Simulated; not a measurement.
# SnGe (model cell, started as rocksalt type): a soft mode frozen in, part 2 of 3

Aim: this structure of SnGe (model cell, started as rocksalt type) is to be tested for unstable modes, and one is followed downhill.

DFT PBEsol, scalar-relativistic, plane waves, PAW; PAW set soft_1.

So far, highest frequency on the path or at a solved wavevector (cm⁻¹): step 2 (response at finite wavevector) 159. Also lowest frequency on the path (cm⁻¹): step 2 -18.6.

The structure was built from a prototype and need not be the compound's stable phase.

**4. The mode frozen in, largest atomic shift 0.14 Å**

The atoms are moved along the unstable eigenvector, the largest shift by 0.14 Å, with the cell fixed.

Input file input.yaml:

```yaml
crystal:
  lattice:
    - [0.0, -2.8520754066, -2.8520754066]
    - [0.0, 2.8520754066, -2.8520754066]
    - [5.7041508132, 0.0, 0.0]
  atoms:
    - { symbol: Ge, position: [0.5347097938, 0.5, 0.5] }
    - { symbol: Ge, position: [-0.0347097938, 0.0, 0.0] }
    - { symbol: Sn, position: [0.4661419911, 0.5, 0.0] }
    - { symbol: Sn, position: [0.0338580089, 0.0, 0.5] }
kpoints:
  mp_grid: { grid: [10, 10, 8] }
hamiltonian:
  xc: pbesol
  pseudopotentials: { kind: paw, paw: { folder: soft_1 }, xc_functional: pbe }
scf:
  occupations: { method: methfessel_paxton, width: 0.2 }
output:
  forces: true
  stress: true
  eigenvalues: true
```

Command:

```console
> dft run input.yaml --threads 4 --pin off --max-ram 10240MiB --backend cpu --events-out ev --progress --plain --runs-dir out
```

Numbers of over 12 decimals in the logs are rounded to 6 here.

The log of the run:

```text
[...]
Crystal: 4 atoms, lattice volume = 92.799 Å³
Basis set: ecut = 420 eV, 1827 PW (Γ), exchange–correlation on 54×54×80 points (8 copies of the dense FFT grid, shifted against one another)
Bands: 34, of which v1, the nominal top of the filled ones, is band 28 counted from 1 (27 counted from 0)
Symmetry: 8 space group operations
[...]
k-points: 180 of 800
[...]
k-point 0: bands = [... 24 lower, 7.9683, 7.9907, 9.9841, 10.5193, 10.6290, 10.7296, 13.4802, 16.6123, ... 2 higher]
  k-point 1: bands = [... 24 lower, 8.0310, 8.0606, 9.1953, 10.3712, 10.4665, 11.6792, 13.5182, 15.5851, ... 2 higher]
  k-point 2: bands = [... 24 lower, 8.1118, 8.2668, 8.3931, 9.9898, 10.0569, 13.0179, 13.6605, 13.8058, ... 2 higher]
  k-point 179: bands = [... 24 lower, 6.2145, 6.2145, 6.2226, 6.2226, 12.8949, 12.8949, 13.3061, 13.3061, ... 2 higher]
[key lines of the parts left out:]
SCF converged after 8 iterations
Free energy (F): -20406.208278 eV
Fermi energy:    10.431518 eV
P = ⅓ Tr σ = -0.0788 GPa (-0.788 kbar)
```

Wall time 6.9 s (4 threads of Arm Neoverse V2, shared host); peak memory 0.66 GiB; 26 s of CPU time.

This step gave:

```
pressure                         : -0.07885 GPa
energy from the undistorted cell : -0.187 meV/atom
```

The energy, extrapolated to zero smearing, is -0.19 meV/atom against the undistorted cell.

The run ends at a pressure of -0.08 GPa, with forces up to 0.0063 eV/Å.

**5. Energy along the mode, all amplitudes (two of the runs are shown above)**

An imaginary frequency means negative curvature, so the energy should fall and then rise again as anharmonic terms take over.

Numbers from this step:

```yaml
depth_at_the_lowest_point_sampled: 0.187 meV/atom
largest_atomic_shift_at_that_point: 0.14 Å
```

Energy from the parent against largest atomic shift:

```
largest atomic shift (Å)  energy from the parent (meV/atom)
                   0.000                                  0
                   0.040                             -0.033
                   0.080                             -0.117
                   0.140                             -0.187
                   0.220                               0.29
                   0.320                               2.94
                   0.450                               13.3
```

Displacement at unit largest shift by atom:

```
atom  x (Å)   y (Å)   z (Å)   size
 Ge1  0.000  -0.707  -0.707  1.000
 Ge2  0.000   0.707   0.707  1.000
 Sn3  0.000   0.690   0.690  0.976
 Sn4  0.000  -0.690  -0.690  0.976
```

The lowest of the steps tried is at 0.14 Å, 0.187 meV/atom below the parent; the bottom of the well need not coincide with a step.

**6. Relaxing from the distorted cell**

Starting from the lowest point found, all atoms and the cell are let go, so that strain and other modes of the same symmetry can join in.

Edit input.yaml of step 4 so:

```diff
@@ -21 +21,6 @@
   eigenvalues: true
+relax:
+  adjacent_minimum: "off"
+  f_tol: 0.002
+  max_steps: 120
+  cell: { stress_tol: 0.03 }
```

The log of the run:

```text
[...]
Crystal: 4 atoms, lattice volume = 92.799 Å³
Basis set: ecut = 420 eV, 1827 PW (Γ), exchange–correlation on 54×54×80 points (8 copies of the dense FFT grid, shifted against one another)
Bands: 34, of which v1, the nominal top of the filled ones, is band 28 counted from 1 (27 counted from 0)
Symmetry: 8 space group operations
[...]
k-points: 180 of 800
[...]
SCF iter   1: F=—  HF=-20406.252324 eV  |F-HF|=—  |Δ(HF+E_count)|=         —  Δρ=1.70e-2  dr2=2.46e-1  ethr=3.10e-3  ⟨swp⟩=5.9  Hψ=24303  notcnv=0
[...]
SCF iter   8: F=-20406.208278 eV  HF=-20406.208278 eV  |F-HF|=1.31e-8  |Δ(HF+E_count)|=   7.70e-8  S|Δr|=    0.00e0  Δρ=3.90e-6  dr2=1.57e-8  ethr=1.79e-10  ⟨swp⟩=8.8  Hψ=28906  notcnv=0
SCF 1 converged in 8 iterations: F = -20406.208278 eV  dr2 = 1.57e-8
[...]
relax step   1: F+E_penalty+E_count = -20406.20827790 eV  Δ(F+E_penalty+E_count) = +0.000e0 eV  max|allowed force component| = 4.439e-3 eV/Å  Δτ_max = 0.0000 Å  P = -0.079 GPa  Ω = 92.799 Å³  (8 SCF iters, dr2 threshold 1.00e-7 eV, accepted)
Crystal: 4 atoms, lattice volume = 92.556 Å³
Basis set: ecut = 420 eV, 1843 PW (Γ), exchange–correlation on 54×54×80 points (8 copies of the dense FFT grid, shifted against one another)
[...]
SCF iter   4: F=-20406.209635 eV  HF=-20406.209635 eV  |F-HF|=1.25e-7  |Δ(HF+E_count)|=   2.45e-7  S|Δr|=    0.00e0  Δρ=1.19e-5  dr2=1.23e-7  ethr=7.14e-10  ⟨swp⟩=7.0  Hψ=28463  notcnv=0
SCF 2 converged in 4 iterations: F = -20406.209635 eV  dr2 = 1.23e-7
relax step   2: F+E_penalty+E_count = -20406.20963487 eV  Δ(F+E_penalty+E_count) = -1.357e-3 eV  max|allowed force component| = 5.664e-3 eV/Å  Δτ_max = 0.0040 Å  P = +0.096 GPa  Ω = 92.556 Å³  energy of the carried Pulay correction = +2.505e-5 eV  (4 SCF iters, dr2 threshold 4.00e-7 eV, accepted)
Crystal: 4 atoms, lattice volume = 92.803 Å³
[...]
SCF iter   5: F=-20406.210126 eV  HF=-20406.210126 eV  |F-HF|=5.00e-8  |Δ(HF+E_count)|=   5.28e-8  S|Δr|=    0.00e0  Δρ=7.47e-6  dr2=8.26e-8  ethr=2.17e-10  ⟨swp⟩=5.0  Hψ=23080  notcnv=0
SCF 3 converged in 5 iterations: F = -20406.210126 eV  dr2 = 8.26e-8
relax step   3: F+E_penalty+E_count = -20406.21012570 eV  Δ(F+E_penalty+E_count) = -4.908e-4 eV  max|allowed force component| = 4.603e-3 eV/Å  Δτ_max = 0.0142 Å  P = -0.087 GPa  Ω = 92.803 Å³  energy of the carried Pulay correction = -4.246e-7 eV  (5 SCF iters, dr2 threshold 1.22e-7 eV, accepted)
[... from here on, the SCF cycles and remarks between the steps are left out ...]
relax step   4: F+E_penalty+E_count = -20406.21232338 eV  Δ(F+E_penalty+E_count) = -2.198e-3 eV  max|allowed force component| = 9.706e-3 eV/Å  Δτ_max = 0.0621 Å  P = -0.088 GPa  Ω = 92.646 Å³  energy of the carried Pulay correction = +1.580e-5 eV  (6 SCF iters, dr2 threshold 6.21e-8 eV, accepted)
relax step   5: F+E_penalty+E_count = -20406.20707335 eV  Δ(F+E_penalty+E_count) = +5.250e-3 eV  max|allowed force component| = 4.964e-2 eV/Å  Δτ_max = 0.1453 Å  P = -0.038 GPa  Ω = 92.112 Å³  energy of the carried Pulay correction = +7.102e-5 eV  (7 SCF iters, dr2 threshold 6.74e-8 eV, rejected (line search))
relax step   6: F+E_penalty+E_count = -20406.21426013 eV  Δ(F+E_penalty+E_count) = -1.937e-3 eV  max|allowed force component| = 1.040e-2 eV/Å  Δτ_max = 0.0485 Å  P = -0.026 GPa  Ω = 92.395 Å³  energy of the carried Pulay correction = +4.165e-5 eV  (10 SCF iters, accepted)
relax step   7: F+E_penalty+E_count = -20406.21532893 eV  Δ(F+E_penalty+E_count) = -1.069e-3 eV  max|allowed force component| = 2.388e-2 eV/Å  Δτ_max = 0.0983 Å  P = +0.033 GPa  Ω = 91.948 Å³  energy of the carried Pulay correction = +8.800e-5 eV  (8 SCF iters, dr2 threshold 1.37e-8 eV, accepted)
relax step   8: F+E_penalty+E_count = -20406.21609023 eV  Δ(F+E_penalty+E_count) = -7.613e-4 eV  max|allowed force component| = 1.997e-2 eV/Å  Δτ_max = 0.0160 Å  P = +0.030 GPa  Ω = 91.878 Å³  energy of the carried Pulay correction = +9.527e-5 eV  (4 SCF iters, dr2 threshold 4.00e-7 eV, accepted)
relax step   9: F+E_penalty+E_count = -20406.21662046 eV  Δ(F+E_penalty+E_count) = -5.302e-4 eV  max|allowed force component| = 1.054e-3 eV/Å  Δτ_max = 0.0070 Å  P = +0.003 GPa  Ω = 91.937 Å³  energy of the carried Pulay correction = +8.917e-5 eV  (4 SCF iters, dr2 threshold 2.10e-7 eV, accepted)
relax step  10: F+E_penalty+E_count = -20406.21662835 eV  Δ(F+E_penalty+E_count) = -7.890e-6 eV  max|allowed force component| = 9.297e-4 eV/Å  Δτ_max = 0.0076 Å  P = +0.004 GPa  Ω = 91.966 Å³  energy of the carried Pulay correction = +8.613e-5 eV  (8 SCF iters, accepted)
relax step  11: F+E_penalty+E_count = -20406.21663001 eV  Δ(F+E_penalty+E_count) = -1.658e-6 eV  max|allowed force component| = 4.278e-4 eV/Å  Δτ_max = 0.0025 Å  P = -0.005 GPa  Ω = 91.968 Å³  energy of the carried Pulay correction = +8.588e-5 eV  (8 SCF iters, accepted)
Basis set: ecut = 420 eV, 1819 PW (Γ), exchange–correlation on 60×54×80 points (8 copies of the dense FFT grid, shifted against one another)
[...]
SCF iter   5: F=-20406.216590 eV  HF=-20406.216590 eV  |F-HF|=7.28e-12  |Δ(HF+E_count)|=  8.00e-11  S|Δr|=    0.00e0  Δρ=1.47e-7  dr2=1.44e-11  ethr=1.00e-12  ⟨swp⟩=7.1  Hψ=29489  notcnv=0
SCF 12 converged in 5 iterations: F = -20406.216590 eV  dr2 = 1.44e-11
relax step  12: F+E_penalty+E_count = -20406.21659010 eV  Δ(F+E_penalty+E_count) = +3.991e-5 eV  max|allowed force component| = 4.173e-4 eV/Å  Δτ_max = 0.0000 Å  P = -0.005 GPa  Ω = 91.968 Å³  stress off target by 1.05e-2 GPa  SCF on the basis re-selected at this cell (its energy is not comparable with the rows above)  (5 SCF iters)
basis re-selected at this cell: Δ(F+E_penalty+E_count) = +3.991e-5 eV, ΔP = +0.000 GPa vs the last step (what re-selecting the basis moved, of the pressure what is left beyond the Pulay correction that the steps carried, after the strain that the cell walked since its last selection, with what the two solves' SCF thresholds leave and, on support functions, any second-order correction that the steps lacked; it is no measure of the basis error at this ecutwfc). The dense FFT grid was sized anew with the basis: this SCF ran on 30×27×40 points, the steps before it on 27×27×40, so part of this shift can come from that change (see relax.cell in the input reference). [rest of the remark cut]
SCF converged after 5 iterations
[...]
Free energy (F): -20406.216590 eV
[...]
Internal energy: -20406.214473 eV  (E = F + TS)
E sigma→0 (E₀):  -20406.216061 eV
Entropy (-TS):   -0.002117 eV (-0.529 meV/atom)
Fermi energy:    10.647208 eV
[...]
--- Forces (eV/Å), atoms counted from 1 ---
  atom   1  Ge     0.00000000    -0.00032995    -0.00032995
  atom   2  Ge     0.00000000     0.00032995     0.00032995
  atom   3  Sn     0.00000000    -0.00041731    -0.00041731
  atom   4  Sn     0.00000000     0.00041731     0.00041731
  max |Σ_I F_I| component: 8.67e-19 eV/Å
--- Stress (GPa, compression-positive) ---
       -0.010463      -0.000000       0.000000
       -0.000000      -0.001700       0.002593
        0.000000       0.002593      -0.001700
  P = ⅓ Tr σ = -0.0046 GPa (-0.046 kbar)
--- Band table (eV; the first three rows and the last of 180) ---
  k-point 0: bands = [... 24 lower, 7.6516, 8.1202, 10.1342, 10.3601, 11.1223, 11.1466, 14.0414, 15.5057, ... 2 higher]
  k-point 1: bands = [... 24 lower, 7.7005, 8.1977, 9.5437, 10.0204, 10.9481, 12.0872, 13.8624, 15.9025, ... 2 higher]
  k-point 2: bands = [... 24 lower, 7.7793, 8.4269, 8.6821, 9.7070, 10.4600, 13.3670, 13.6995, 14.6442, ... 2 higher]
  k-point 179: bands = [... 24 lower, 6.2510, 6.2510, 6.3181, 6.3181, 13.3846, 13.3846, 13.9588, 13.9588, ... 2 higher]
--- Relaxed structure (11 steps of the walk, 10 accepted, 1 SCFs on fresh bases) ---
  F+E_penalty+E_count = -20406.21659010 eV   max|allowed force component| = 4.173e-4 eV/Å   (the final SCF, on the basis selected at the relaxed cell)
  cell:  # Å, volume = 91.9684 Å³
    - [0, -2.916555, -2.916555]
    - [0, 2.854276, -2.854276]
    - [5.523857, 0, 0]
  atoms:
    - { symbol: Ge, position: [0.590632, 0.5, 0.5] }
    - { symbol: Ge, position: [-0.090632, 0.0, 0] }
    - { symbol: Sn, position: [0.410160, 0.500000, 0] }
    - { symbol: Sn, position: [0.089840, 0.0, 0.5] }
```

Wall time 84 s (4 threads); peak memory 0.71 GiB; 5.5 min of CPU time.

Relaxation path:

```
step  energy less that of the first step (eV)  largest force component (eV/Å)  pressure (GPa)  volume (Å³)
   1                                   0.0000                          0.0044           -0.08        92.80
   2                                  -0.0014                          0.0057            0.10        92.56
   3                                  -0.0018                          0.0046           -0.09        92.80
   4                                  -0.0040                          0.0097           -0.09        92.65
   5                                   0.0012                          0.0496           -0.04        92.11
   6                                  -0.0060                          0.0104           -0.03        92.40
   7                                  -0.0071                          0.0239            0.03        91.95
   8                                  -0.0078                          0.0200            0.03        91.88
   9                                  -0.0083                          0.0011            0.00        91.94
  10                                  -0.0084                          0.0009            0.00        91.97
  11                                  -0.0084                          0.0004            0.00        91.97
 12*                                  -0.0083                          0.0004            0.00        91.97
```

Relaxation steps marked * repeat the geometry before them on a plane-wave basis chosen anew for their cell, so energy and pressure can jump there. Relaxation step 5 was tried and not accepted.

The run keeps the 8 symmetry operations that it works with, so distortions that break them were not tested.

```
     cell as run  before  after  change
           a (Å)   4.033  4.125  +2.3 %
           b (Å)   4.033  4.037  +0.1 %
           c (Å)   5.704  5.524  -3.2 %
volume (Å³/atom)   23.20  22.99  -0.9 %
```

The atoms that moved most (Å, as changes of fractional coordinates times the final cell):

```
atom     dx      dy      dz  length
 Sn3  0.000   0.163   0.163   0.231
 Sn4  0.000  -0.163  -0.163   0.231
 Ge1  0.000  -0.163  -0.163   0.231
 Ge2  0.000   0.163   0.163   0.231
```

Final coordinates:

```xyz
4
Lattice="0.0000 -2.9166 -2.9166 0.0000 2.8543 -2.8543 5.5239 0.0000 0.0000" Properties=species:S:1:pos:R:3 pbc="T T T"
Ge    2.7619   -0.2955   -3.1497
Ge    0.0000    0.2643    0.2643
Sn    0.0000    0.2309   -2.6234
Sn    2.7619   -0.2620   -0.2620
```

Numbers from this step:

```yaml
pressure: -0.004621 GPa
volume_per_atom: 22.99 Å³
```

The distorted start has space group Pmmn; the relaxation ends in Pmmn.

**7. The new phase in its own primitive cell**

The relaxed structure is symmetrised, reduced to its primitive cell and relaxed tightly, as its phonons need.

input.yaml, the sections that differ from step 6:

```yaml
crystal:
  lattice:
    - [4.0365559612, 0.0, 0.0]
    - [0.0, 5.5238569505, 0.0]
    - [0.0, 0.0, 4.1246317377]
  atoms:
    - { symbol: Ge, position: [0.5, 0.5, 0.3406319011] }
    - { symbol: Ge, position: [0.0, 0.0, 0.6593680989] }
    - { symbol: Sn, position: [0.5, 0.0, 0.1601597981] }
    - { symbol: Sn, position: [0.0, 0.5, 0.8398402019] }
kpoints:
  mp_grid: { grid: [10, 8, 10] }
relax:
  adjacent_minimum: "off"
  f_tol: 0.001
  max_steps: 60
  cell: { stress_tol: 0.01 }
# hamiltonian, scf, output: as in step 6
```

The log of the run:

```text
[...]
Crystal: 4 atoms, lattice volume = 91.968 Å³
Basis set: ecut = 420 eV, 1819 PW (Γ), exchange–correlation on 54×80×60 points (8 copies of the dense FFT grid, shifted against one another)
Bands: 34, of which v1, the nominal top of the filled ones, is band 28 counted from 1 (27 counted from 0)
Symmetry: 8 space group operations
[...]
k-points: 180 of 800
[...]
--- Relaxed structure (2 steps of the walk, 2 accepted, 1 SCFs on fresh bases) ---
[...]
cell:  # Å, volume = 91.9551 Å³
    - [4.036238, 0, 0]
    - [0, 5.523222, 0]
    - [0, 0, 4.124835]
  atoms:
    - { symbol: Ge, position: [0.5, 0.5, 0.340681] }
    - { symbol: Ge, position: [0.0, 0, 0.659319] }
    - { symbol: Sn, position: [0.5, 0, 0.160159] }
    - { symbol: Sn, position: [0.0, 0.5, 0.839841] }
[key lines of the parts left out:]
SCF converged after 7 iterations
Free energy (F): -20406.216590 eV
Fermi energy:    10.649575 eV
P = ⅓ Tr σ = 0.0048 GPa (0.048 kbar)
```

Run time: 21 s. Hardware: 4 threads; peak memory 0.71 GiB; 84 s of CPU time.

Little changed from the start: no atom moved by 0.005 Å and no cell edge by 0.1 %.

Numbers from this step:

- pressure: 0.004784 GPa

The largest force component left is 0.23 meV/Å and the pressure is 0.005 GPa, within the tolerances set. The cell now holds 22.99 Å³/atom.

[end of part 2 of 3]

[Logs are printed without paths, hosts, clocks, repeated set-up lines and the standing remarks that a program may print on its own settings, such as how far it seeks lower states.]

[Hosts, paths, dates, database ids (printed as entryN), source tags and the programs' standing remarks are cut or masked in the printed files.]
